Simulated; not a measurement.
# 1T-CdCl2 under Al2STe, AC: dipole of the cell against applied field, fitted and tested on a withheld row

System: 1T-CdCl2 under Al2STe, AC, 2 Cl, 1 Cd, 1 Te, 2 Al and 1 S in the cell. Cell as run: a = 3.769, b = 3.769, c = 28.888 Å, angles 90.0, 90.0, 120.0°, 7 atoms. From the study “Stack of 1T-CdCl2 under Al2STe, shifted by two thirds of the diagonal in a perpendicular field”.

Method: plane-wave DFT, PBEsol-D3(BJ), built-in PAW; response to a field along the normal, atoms held. The program's warnings: xc potential rough in thin density. Semilocal functionals give gaps that are too small, and excitons are not included. Spin-orbit coupling is left out, which matters for the bands of elements this heavy.

Results; the value marked ? is withheld:

```csv
applied field (V/Å),dipole of the cell (e·Å)
-0.05,-0.0500
0,-0.0129
0.05,0.0243
0.1,0.0614
0.2,?
0.3,0.2106
```

**Question.** Fit the rows given and predict the dipole of the cell at applied field = 0.2 V/Å.

**Law.** In a weak field the induced dipole is proportional to the field, so the points should lie on a straight line whose intercept is the permanent dipole. In symbols, p = c0 + c1 F, with dipole of the cell in e·Å.

**Fit.** Least squares on 5 rows: the means are 0.08 for F and 0.04668 for the value; the sums about the means are Sxx = 0.073 and Sxy = 0.054363. So c1 = Sxy/Sxx = 0.744699 and c0 = 0.04668 − c1 × 0.08 = -0.012896.

```csv
applied field (V/Å),computed,fit,computed − fit
-0.05,-0.0500,-0.05013,0.00013
0,-0.0129,-0.01290,0.00000
0.05,0.0243,0.02434,-0.00004
0.1,0.0614,0.06157,-0.00017
0.3,0.2106,0.21051,0.00009
```

The slope, 0.745 e Å²/V, is the response of the cell; times 14.40 eV Å it is a polarisability volume α of 10.7 Å³. Over the cell's area of 12.3 Å², 4πα/A = 11 Å, which in a slab model is d (1 − 1/ε).

**Prediction.** At applied field = 0.2 V/Å the law predicts 0.13604 e·Å. The computed value is 0.1359 e·Å, 0.00014 below the prediction (0.1 % of it). The row lies between fitted rows, so this is an interpolation. The miss is 1.4 times the rms residual of the fit, 0.00011.

Wall times in the study that this comes from, which may hold more runs than are used here (PBEsol-D3(BJ), Al2CdTeSCl2, 7 atoms, k-mesh 12×12×1, cutoff 420 eV), all on 4 threads of Arm Neoverse V1, shared host:

| run | runs | wall time |
| --- | --- | --- |
| SCF, bands and DOS | 2 | 32 to 33 s each |
| SCF and bands | 4 | 17 to 18 s each |

[Logs are printed without paths, hosts, clocks, repeated set-up lines and the standing remarks that a program may print on its own settings, such as how far it seeks lower states.]

[Hosts, paths, dates, database ids (printed as entryN), source tags and the programs' standing remarks are cut or masked in the printed files.]

[Maps of the electrostatic potential energy from the program leave out the sawtooth potential of an applied field or a dipole correction, so their vacuum need not be flat; planar profiles and work functions include it.]
